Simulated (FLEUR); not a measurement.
# Collinear magnetic orders of free FeCo(001) film, 3 layers with FLEUR, part 3 of 3

Does free FeCo(001) film, 3 layers prefer parallel or opposed moments?

FLEUR MaX-R8.1; LDA (VWN); all-electron FLAPW film, Dirac cores, scalar-relativistic bands.

So far, largest spin moment in the muffin-tin sphere (μB): step 2 (start 1: ferro +++) 2.94; step 3 (ferrimagnetic, start moments [2.8, 2.0, -2.8] μB) 3.01.

### 6. Spin–orbit coupling, moments along z

Level of this step: LDA (VWN); all-electron FLAPW film, Dirac cores, scalar-relativistic bands with spin-orbit coupling (FLEUR).

Spin–orbit coupling ties the spins to the lattice and lets orbital moments form.

A new self-consistent run of the start ferro +++, with the moments along z.

File inp.xml:

```
<?xml version="1.0" encoding="UTF-8" standalone="no"?>
<fleurInput fleurInputVersion="0.39">
   <comment>
      Fe2Co
   </comment>
   <calculationSetup>
      <cutoffs Kmax="3.69" Gmax="11.1" GmaxXC="11.1" numbands="109"/>
      <scfLoop itmax="120" minDistance="0.00002" maxIterBroyd="15" imix="Anderson" alpha="0.03" precondParam="0.0" spinf="2.0" sdNocoIR="T"/>
      <coreElectrons ctail="T" frcor="F" kcrel="1" coretail_lmax="0"/>
      <xcFunctional name="vwn" relativisticCorrections="F"/>
      <magnetism jspins="2"/>
      <soc l_soc="T" theta="0.0" phi="0.0" spav="F"/>
      <expertModes spex="0" secvar="F"/>
      <geometryOptimization l_f="F" forcealpha="1.0" forcemix="BFGS" epsdisp="0.00001" epsforce="0.00001"/>
      <ldaU l_linMix="F" mixParam="0.05" spinf="1.0"/>
   </calculationSetup>
   <cell>
      <bzIntegration valenceElectrons="49.0" mode="hist" fermiSmearingEnergy="0.00183747">
         <kPointListSelection listName="default-1"/>
         <xi:include xmlns:xi="http://www.w3.org/2001/XInclude" href="kpts.xml"> </xi:include>
      </bzIntegration>
      <xi:include xmlns:xi="http://www.w3.org/2001/XInclude" href="sym.xml"> </xi:include>
      <filmLattice scale="1.0" dVac="10.64" dTilda="13.14">
         <bravaisMatrixFilm>
            <row-1>    5.3989475379821998     0.0000000000000000</row-1>
            <row-2>    0.0000000000000000     5.3989475379821998</row-2>
         </bravaisMatrixFilm>
         <vacuumEnergyParameters vacuum="1" spinUp="-.25" spinDown="-.25"/>
      </filmLattice>
   </cell>
   <atomSpecies>
      <species name="Iron (Fe) 2.801" element="Fe" atomicNumber="26">
         <mtSphere radius="2.22" gridPoints="735" logIncrement="0.017"/>
         <atomicCutoffs lmax="8" lnonsphr="6"/>
         <electronConfig flipSpins="F">
            <coreConfig>(1s1/2) (2s1/2) (2p1/2) (2p3/2)</coreConfig>
            <valenceConfig>(3s1/2) (3p1/2) (3p3/2) (4s1/2) (3d3/2) (3d5/2)</valenceConfig>
            <stateOccupation state="(3d3/2)" spinUp="1.4005" spinDown="0.9995"/>
            <stateOccupation state="(3d5/2)" spinUp="3.0" spinDown="0.6"/>
         </electronConfig>
         <energyParameters s="4" p="4" d="3" f="4"/>
         <lo type="SCLO" l="0" n="3" eDeriv="0"/>
         <lo type="SCLO" l="1" n="3" eDeriv="0"/>
      </species>
      <species name="Cobalt (Co2.000" element="Co" atomicNumber="27">
         <mtSphere radius="2.22" gridPoints="735" logIncrement="0.017"/>
         <atomicCutoffs lmax="8" lnonsphr="6"/>
         <electronConfig flipSpins="F">
            <coreConfig>(1s1/2) (2s1/2) (2p1/2) (2p3/2)</coreConfig>
            <valenceConfig>(3s1/2) (3p1/2) (3p3/2) (4s1/2) (3d3/2) (3d5/2)</valenceConfig>
            <stateOccupation state="(3d3/2)" spinUp="1.5" spinDown="1.3"/>
            <stateOccupation state="(3d5/2)" spinUp="3.0" spinDown="1.2"/>
         </electronConfig>
         <energyParameters s="4" p="4" d="3" f="4"/>
         <lo type="SCLO" l="0" n="3" eDeriv="0"/>
         <lo type="SCLO" l="1" n="3" eDeriv="0"/>
      </species>
   </atomSpecies>
   <atomGroups>
      <atomGroup species="Iron (Fe) 2.801">
         <filmPos label="                   1">.0000000000 .0000000000 -2.6994660098</filmPos>
         <filmPos label="                   3">.0000000000 .0000000000 2.6994660098</filmPos>
         <force calculate="T" relaxXYZ="TTT"/>
      </atomGroup>
      <atomGroup species="Cobalt (Co2.000">
         <filmPos label="                   2">1.000/2.000 1.000/2.000 .0000000000</filmPos>
         <force calculate="T" relaxXYZ="TTT"/>
      </atomGroup>
   </atomGroups>
   <output dos="F" band="F" slice="F">
      <bandDOS minEnergy="-.5*Htr" maxEnergy="0.5*Htr" sigma="0.015" storeEVData="T"/>
      <plotting iplot="0" polar="F">
         <plot TwoD="T" vec1="  1.0  0.0  0.0" vec2="  0.0  1.0  0.0" vec3="  0.0  0.0  1.0" zero="  0.0  0.0 -0.5" file="plot"/>
      </plotting>
      <moessbauerParams electricFieldGradient="F" isomerShift="T" coreHyperfine="T" valenceHyperfine="T"/>
   </output>
</fleurInput>
```

File crystal.txt:

```
Fe2Co
&input film=T cartesian=F /
2.85700000000  0.00000000000  0.00000000000
0.00000000000  2.85700000000  0.00000000000
0.00000000000  0.00000000000  1.00000000000
1.8897261246
1.0 1.0 1.0

3
26 0.00000000000  0.00000000000  -2.69946600981 : 2.801
27 0.50000000000  0.50000000000  0.00000000000 : 2.000
26 0.00000000000  0.00000000000  2.69946600981 : 2.801

&soc 0.0000000 0.0000000 /
&kpt div1=10 div2=10 div3=1 gamma=T /
```

Run with:

```sh
$ OMP_NUM_THREADS=1 inpgen -f crystal.txt > inpgen.log  # inp.xml is then edited as shown
$ OMP_NUM_THREADS=1 mpirun -n 4 fleur_MPI > fleur.log
```

The log of the run:

```text
[banner, memory and clock lines left out]
Welcome to FLEUR        (www.flapw.de)
      MaX-Release 8.1          (www.max-centre.eu)

 ========== k-point set info ==========
 Selected k-point list: default-1
 k-point list type: mesh
 0 x 0 x 0
 Number of k points: 28

 [... set-up left out ...]
 Iteration:     1   Distance:      30.92489525 me/bohr^3
 [... lines of the core solver left out ...]
 Iteration:     2   Distance:      17.14663079 me/bohr^3
 [... lines of the core solver left out ...]
 Iteration:     3   Distance:      17.78622726 me/bohr^3
 [... lines of the core solver left out ...]
 Iteration:     4   Distance:       9.53224158 me/bohr^3
 [... lines of the core solver left out ...]
 Iteration:     5   Distance:       8.05587805 me/bohr^3
 [... lines of the core solver left out ...]
 Iteration:     6   Distance:       6.84378689 me/bohr^3
 [... lines of the core solver left out ...]
 Iteration:     7   Distance:       5.73834484 me/bohr^3
 [... lines of the core solver left out ...]
[... rest left out ...]

--- out.xml (last complete iteration) ---
<iteration numberForCurrentRun="   33" overallNumber="   33">
         [... left out ...]
         <bandgap value="0.0000000000" units="eV"/>
         <sumValenceSingleParticleEnergies value="-65.6654813427" units="Htr"/>
         <FermiEnergy value="-0.1545051992" units="Htr"/>
         [... left out ...]
         <magneticMomentsInMTSpheres units="muBohr">
            <globalMagMoment atomType="1" vec="0.00000   0.00000   2.93161"/>
            <globalMagMoment atomType="2" vec="0.00000   0.00000   1.72463"/>
         </magneticMomentsInMTSpheres>
         <orbitalMomentsInMTSpheres units="muBohr">
            <globalMagMoment atomType="1" vec="0.00000   0.00000   0.11486"/>
            <globalMagMoment atomType="2" vec="0.00000   0.00000   0.07768"/>
         </orbitalMomentsInMTSpheres>
         [... left out ...]
         <totalEnergy value="    -3932.2087400753" units="Htr">
            <sumOfEigenvalues value="    -2308.9886420625">
               <coreElectrons value="-2243.3231607198"/>
               <valenceElectrons value="-65.6654813427"/>
            </sumOfEigenvalues>
         [... left out ...]
            <freeEnergy value="-3932.2105544365"/>
            <extrapolationTo0K value="-3932.2096472559"/>
         </totalEnergy>
         <densityConvergence units="me/bohr^3">
            <chargeDensity spin="1" distance="0.0000095238"/>
            <chargeDensity spin="2" distance="0.0000095954"/>
            <overallChargeDensity distance="0.0000095393"/>
            <spinDensity distance="0.0000165696"/>
         </densityConvergence>
      </iteration>
```

Elapsed: 78 s, on 4 MPI ranks of Arm Neoverse V1, shared host; peak memory 0.36 GiB; 5.2 min of CPU time.

Spin moment in the muffin-tin sphere by atom:

```csv
atom,spin moment in the muffin-tin sphere (μB)
Fe1,2.93
Co2,1.72
Fe3,2.93
```

This step gave:

| Item | Value |
| --- | --- |
| free energy | -107000.9002 eV |
| program's band gap on this mesh (in a metal only a level spacing) | 0 eV |
| magnetization | 7.736 μB |
| final state | ferromagnetic |
| orbital moment along the spin | 0.1149 μB |

Orbital moment in the sphere, along the spin axis by atom:

| atom | orbital moment in the sphere, along the spin axis (μB) |
| --- | --- |
| Fe1 | 0.115 |
| Co2 | 0.078 |
| Fe3 | 0.115 |

Fields along z, the direction of positive moments; semicore shells count as valence. Hyperfine fields at the nuclei:

```
atom  core contact (T)  valence contact (T)  dipolar (T)  orbital (T)  sum (T)  density at the nucleus (e/bohr³)
 Fe1            -67.48                51.27         1.76        6.805   -7.648                             15067
 Co2            -47.05                20.32       -2.778        5.688   -23.82                             17204
 Fe3            -67.48                51.27         1.76        6.805   -7.648                             15067
```

### 7. Outcome

```yaml
lowest_state_found: ferromagnetic (typed ferro +++)
largest_site_spin_moment: 2.94 μB
next_finished_state: ferrimagnetic, 160 meV a seeded atom higher
energy_gained_by_spin_polarisation: 677 meV a seeded atom
hyperfine_field_at_fe1_along_its_moment: -7.65 T
orbital_moment_on_the_atom_of_largest_spin_along_its_spin_spin_orbit_run: 0.115 μB
```

What this shows: The lowest state found is ferromagnetic, reached from the start ferro +++, with moments up to 2.94 μB. The next finished state costs 160 meV a seeded atom. Forming the largest moments gains far more than ordering them, so they should outlast the ordering temperature. At Fe1 the core shells give -67.5 T and the valence and semicore s states 51.3 T along the moment, -5.53 T per μB together; orbital and dipolar parts add 8.6 T. Semilocal functionals tend to give too weak a core polarisation. The orbital moment is parallel to the spin. Only 3 starts were tried; other patterns of signs, canted and longer-period orders were not.

[Logs and program files are shortened in this print: banners, set-up blocks, solver, clock and traceback lines can be left out without a mark of their own.]

[Logs are printed without paths, hosts, clocks, repeated set-up lines and the standing remarks that a program may print on its own settings, such as how far it seeks lower states.]

[Hosts, paths, dates, database ids (printed as entryN), source tags and the programs' standing remarks are cut or masked in the printed files.]

[Where a cell is said to come from a database of computed structures, the database is the Materials Project.]
